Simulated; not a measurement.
# Functionals, potentials and the resistivity of Ti (P6_3/mmc), part 2 of 5

Each step names its level of theory.

So far. Step 3 (Relaxing tightly for phonons (LDA, PAW)): The largest force is now zero by symmetry and the largest stress component 0.0086 GPa, small enough for phonons. Step 4 (Resistivity: LDA at its own relaxed cell): The self-energy step leaves a mode imaginary somewhere between the solved wavevectors, and the run stops; that can be an artefact of the interpolation at long waves.

## 5. Coupling and resistivity: LDA at its own relaxed cell, phonons by Fourier interpolation alone

Level of this step: DFT LDA, scalar-relativistic, plane waves, PAW; PAW set soft_1.

The run is repeated with Fourier-interpolated phonons, which need no self-energy step.

Input file input.yaml:

```yaml
crystal:
  lattice:
    - [2.8638192027, 0.0, 0.0]
    - [-1.4319096013, 2.4801401814, 0.0]
    - [0.0, 0.0, 4.5331131143]
  atoms:
    - { symbol: Ti, position: [0.3333333333, 0.6666666667, 0.25] }
    - { symbol: Ti, position: [0.6666666667, 0.3333333333, 0.75] }
kpoints:
  mp_grid: { grid: [18, 18, 9] }
hamiltonian:
  xc: lda
  pseudopotentials: { kind: paw, paw: { folder: soft_1 }, xc_functional: pbe }
scf:
  occupations: { method: methfessel_paxton, width: 0.2 }
output:
  eigenvalues: true
phonons:
  method: dfpt
  qmesh: [6, 6, 3]
  temperatures: { t_max: 1000, t_step: 50 }
  qpath:
    path:
      - [[0.0, 0.0, 0.0], [0.5, 0.0, 0.0], [0.33333333, 0.33333333, 0.0], [0.0, 0.0, 0.0], [0.0, 0.0, 0.5], [0.5, 0.0, 0.5], [0.33333333, 0.33333333, 0.5], [0.0, 0.0, 0.5]]
      - [[0.5, 0.0, 0.5], [0.5, 0.0, 0.0]]
    npoints: 6
  electrical_resistivity:
    mesh: [24, 24, 12]
    temperatures: [20.0, 50.0, 80.0, 100.0, 150.0, 200.0, 273.0, 300.0, 400.0, 500.0, 600.0, 800.0]
  superconductivity: { mesh: [24, 24, 12], eliashberg_equations: false }
  electron_occupations: "off"
```

On the command line:

```
dft run input.yaml --threads 16 --pin off --max-ram 92160MiB --backend cuda --events-out ev --progress --plain --runs-dir out --max-vram 78GiB
```

Numbers of over 12 decimals in the logs are rounded to 6 here.

The program printed:

```text
[the first part of the log is left out]
DFPT response loops at q = (0, 0, 0.333333) (fractional): mixed as the last ones told, above
[...]
DFPT response loops at q = (0, 0.166667, 0) (fractional): mixed as the last ones told, above
[...]
SCF converged after 8 iterations
[...]
k-point 2: bands = ["-41.9068", "-41.7561", "-18.8430", "-18.1282", "-18.0979", "-18.0979", "-17.9977", "-17.9977", "8.3735", "11.1577", "14.6321", "14.8287", "14.8287", "14.8864", "15.3128", "15.3128", "16.3575", "16.3575", "17.6371", "17.6371"]
  k-point 184: bands = ["-41.7152", "-41.7152", "-18.7046", "-18.7046", "-18.4985", "-18.4455", "-18.1460", "-18.1460", "12.7992", "12.9014", "12.9876", "12.9876", "14.0584", "14.0584", "15.8662", "16.1354", "17.6577", "17.6577", "21.6019", "21.6019"]
--- Phonons (Γ-DFPT): 2 representative perturbations + reference (Σ response iterations 11) ---
  ASR residual: 1.628e-6 → 0.000e0 eV/Å²; symmetrization residual: 4.190e-10 eV/Å²
  ASR residual per site (eV/Å²): 1.63e-6 1.63e-6
  Γ frequencies (cm⁻¹): 0.00 0.00 0.00 113.95 113.95 202.90
--- Phonons (arbitrary-q DFPT): 14 irreducible q on the 6×6×3 mesh ---
  q = [0.0000, 0.0000, 0.0000] (star 1, of the zone-centre solve; hermiticity 1.16e-10, symmetrization 5.78e-11): -0.00 -0.00 0.00 113.95 113.95 202.90
  q = [0.0000, 0.0000, 0.3333] (star 2, 2 solved perturbations in 981 linear systems a pass and spin channel, the states on 333 of 2916 k-point pairs; hermiticity 1.86e-9, symmetrization 9.28e-10): 56.80 56.80 90.86 90.86 148.07 209.30
  q = [0.0000, 0.1667, 0.0000] (star 6, 3 solved perturbations in 2565 linear systems a pass and spin channel, the states on 855 of 2916 k-point pairs; hermiticity 4.82e-9, symmetrization 1.97e-12): 62.61 62.71 130.98 161.05 182.74 202.63
  q = [0.0000, 0.1667, 0.3333] (star 12, 3 solved perturbations in 4617 linear systems a pass and spin channel, the states on 1539 of 2916 k-point pairs; hermiticity 3.40e-9, symmetrization 1.43e-12): 90.04 97.74 134.26 150.03 180.08 222.13
  q = [0.0000, 0.3333, 0.0000] (star 6, 3 solved perturbations in 2565 linear systems a pass and spin channel, the states on 855 of 2916 k-point pairs; hermiticity 2.20e-9, symmetrization 3.76e-12): 86.72 104.85 214.75 215.43 218.80 252.63
  q = [0.0000, 0.3333, 0.3333] (star 12, 3 solved perturbations in 4617 linear systems a pass and spin channel, the states on 1539 of 2916 k-point pairs; hermiticity 2.60e-9, symmetrization 4.49e-12): 130.35 146.84 189.23 190.11 243.11 257.26
  q = [0.0000, -0.5000, 0.0000] (star 3, 3 solved perturbations in 1365 linear systems a pass and spin channel, the states on 455 of 2916 k-point pairs; hermiticity 1.80e-9, symmetrization 4.80e-12): 98.53 108.54 221.91 231.47 257.43 261.84
  q = [0.0000, -0.5000, 0.3333] (star 6, 3 solved perturbations in 2457 linear systems a pass and spin channel, the states on 819 of 2916 k-point pairs; hermiticity 2.14e-9, symmetrization 1.46e-11): 133.17 160.96 201.65 205.94 261.02 277.29
  q = [0.1667, 0.1667, 0.0000] (star 6, 2 solved perturbations in 2565 linear systems a pass and spin channel, the states on 855 of 2916 k-point pairs; hermiticity 1.20e-11, symmetrization 3.35e-13): 103.57 131.03 158.24 207.83 222.82 229.54
  q = [0.1667, 0.1667, 0.3333] (star 12, 2 solved perturbations in 4617 linear systems a pass and spin channel, the states on 1539 of 2916 k-point pairs; hermiticity 9.19e-12, symmetrization 4.32e-12): 106.57 131.77 191.00 197.71 220.37 245.15
  q = [0.1667, 0.3333, 0.0000] (star 12, 3 solved perturbations in 4860 linear systems a pass and spin channel, the states on 1620 of 2916 k-point pairs; hermiticity 5.27e-12, symmetrization 3.46e-14): 124.19 145.54 206.12 210.58 244.69 274.91
  q = [0.1667, 0.3333, 0.3333] (star 24, 3 solved perturbations in 8748 linear systems a pass and spin channel, the states on 2916 of 2916 k-point pairs; hermiticity 1.65e-11, symmetrization 5.04e-14): 94.19 137.07 212.36 242.64 256.24 266.94
  q = [0.3333, 0.3333, 0.0000] (star 2, 2 solved perturbations in 945 linear systems a pass and spin channel, the states on 320 of 2916 k-point pairs; hermiticity 1.13e-9, symmetrization 5.62e-10): 176.74 176.74 196.19 196.19 224.11 296.76
  q = [0.3333, 0.3333, 0.3333] (star 4, 2 solved perturbations in 1701 linear systems a pass and spin channel, the states on 576 of 2916 k-point pairs; hermiticity 1.31e-9, symmetrization 6.56e-10): 67.65 67.65 239.26 258.19 258.19 270.93
  sum rule: each row above includes the acoustic sum rule's correction from the zone centre's row sums; it moved no ω² by more than (0.10 cm⁻¹)²
  mesh force constants: q→R imaginary residual 5.52e-19; ASR residual 1.628e-6 → 0.000e0 eV/Å²; symmetrization residual 7.994e-15 eV/Å²
  interpolated dispersion: 50 rows × 6 modes
  density of states and harmonic sums: on the 30×30×15 q-mesh, interpolated from the force constants of a 6×6×3 supercell (no non-analytic term)
  largest difference from the sums on the solved wave vectors: F 6.63e-3 eV, S 8.65e-6 and C_V 2.02e-6 eV/K
  zero-point energy: 0.068098 eV/cell   skipped modes (ω ≤ 0): 7, of them read as no rigid motion or as one in doubt: 4 (4.148e-3 modes/cell left out, lowest -29.86 cm⁻¹)   left out of the sums: 7.28e-4 of the cell's modes: C_V's classical limit lies that fraction below 3 k_B per atom; for a crystal, a wire or a layer, F and S can be off by more, and a phonons.interpolated_qmesh denser along its periods is the remedy for the sampling
```

Wall time 10 s (1 × NVIDIA GB200 with 16 threads of Arm Neoverse V2, shared host); peak memory 2.4 GiB.

The run ended with an error.

The program's message: “electrical resistivity: the mode of lowest frequency at the wavevector [0.3333, 0.3333, -0.5000] is imaginary, -33.67 cm⁻¹ (written negative): every mode at the wavevectors of the force constants' own …”

The run stops because a mode is imaginary on the scattering mesh, where no scattering rate is defined; denser k meshes, other smearings and, between solved wavevectors, finer q meshes show whether the instability is real.

## 6. Relaxing tightly for phonons (PBEsol, PAW)

The cell is relaxed at this level, with tight thresholds.

Total energies of two functionals don't compare.

This step: DFT PBEsol, scalar-relativistic, plane waves, PAW; PAW set soft_1.

Input file input.yaml:

```yaml
crystal:
  lattice:
    - [2.9363936689, 0.0, 0.0]
    - [-1.4681968344, 2.5429915127, 0.0]
    - [0.0, 0.0, 4.6567688025]
  atoms:
    - { symbol: Ti, position: [0.3333333333, 0.6666666667, 0.25] }
    - { symbol: Ti, position: [0.6666666667, 0.3333333333, 0.75] }
kpoints:
  mp_grid: { grid: [12, 12, 6] }
hamiltonian:
  xc: pbesol
  pseudopotentials: { kind: paw, paw: { folder: soft_1 }, xc_functional: pbe }
scf:
  occupations: { method: methfessel_paxton, width: 0.2 }
output:
  forces: true
  stress: true
  eigenvalues: true
relax:
  adjacent_minimum: "off"
  f_tol: 0.001
  max_steps: 60
  cell: { stress_tol: 0.01 }
```

The program printed:

```text
[the first part of the log is left out]
  E_xc         = -230.857025
  E_vxc        = -290.445880  (∫ρ·V_xc dr)
  E_paw        = -2034.758668  (= ΣΔE_a)
  E_vpaw       = -347.667096  (= ΣTr[D̂ρ^β])
  E_aug_tail   = -0.000162  (compensation charges beyond the density's cutoff)
  E_ewald      = -2341.880331
  E_core_change = 0.278769  (= ΣΔE_core)
  E_smearing   = 0.003244  (= −TS)
  E_closure    = -0.000000  (closes the sum)
  Σ components = -4947.797846   (vs F -4947.797846, Δ=0.00e0)
[...]
--- Stress (GPa, compression-positive) ---
        0.000082       0.000000       0.000000
       -0.000000       0.000082      -0.000000
        0.000000      -0.000000       0.000102
  P = ⅓ Tr σ = 0.0001 GPa (0.001 kbar)
--- Band table (eV; the first three rows and the last of 76) ---
[...]
--- Relaxed structure (7 steps of the walk, 6 accepted, 2 SCFs on fresh bases) ---
[...]
cell:  # Å, volume = 33.4316 Å³
    - [2.899877, -2.850846987804345e-11, 0]
    - [-1.449938, 2.511367, -1.253956874036477e-18]
    - [0, -2.2962669051024472e-18, 4.590583]
  atoms:
    - { symbol: Ti, position: [0.333333, 0.666667, 0.25] }
    - { symbol: Ti, position: [0.666667, 0.333333, 0.75] }
```

Wall time 6.1 s (1 × NVIDIA GB200 with 16 threads); peak memory 1.1 GiB; 17 s of CPU time.

Step by step:

```csv
step,energy less that of the first step (eV),largest force component (eV/Å),pressure (GPa),volume (Å³)
1,0.0000,0.0000,-4.39,34.77
2,0.0084,0.0000,6.04,31.91
3,-0.0191,0.0000,-0.28,33.51
4,-0.0192,0.0000,0.02,33.42
5,-0.0192,0.0000,0.00,33.43
6,-0.0192,0.0000,0.00,33.43
7,-0.0190,0.0000,0.01,33.43
8,-0.0190,0.0000,0.00,33.43
9,-0.0190,0.0000,0.00,33.43
```

The log counts 2 steps on a newly chosen plane-wave basis, not all of them marked here; energy and pressure can jump at such steps. Relaxation step 2 was tried and not accepted.

```csv
"conventional cell, symmetrised",before,after,change
a (Å),2.936,2.900,-1.2 %
b (Å),2.936,2.900,-1.2 %
c (Å),4.657,4.591,-1.4 %
volume (Å³/atom),17.39,16.72,-3.9 %
```

Final coordinates:

```xyz
2
Lattice="2.8999 0.0000 0.0000 -1.4499 2.5114 0.0000 0.0000 0.0000 4.5906" Properties=species:S:1:pos:R:3 pbc="T T T"
Ti    0.0000    1.6742    1.1476
Ti    1.4499    0.8371    3.4429
```

Numbers from this step:

* pressure: 8.91e-5 GPa
* volume per atom: 16.72 Å³/atom

The largest force is now zero by symmetry and the largest stress component 1.0e-4 GPa, small enough for phonons.

(Continued in part 3 of 5.)

[Logs are printed without paths, hosts, clocks, repeated set-up lines and the standing remarks that a program may print on its own settings, such as how far it seeks lower states.]

[Hosts, paths, dates, database ids (printed as entryN), source tags and the programs' standing remarks are cut or masked in the printed files.]
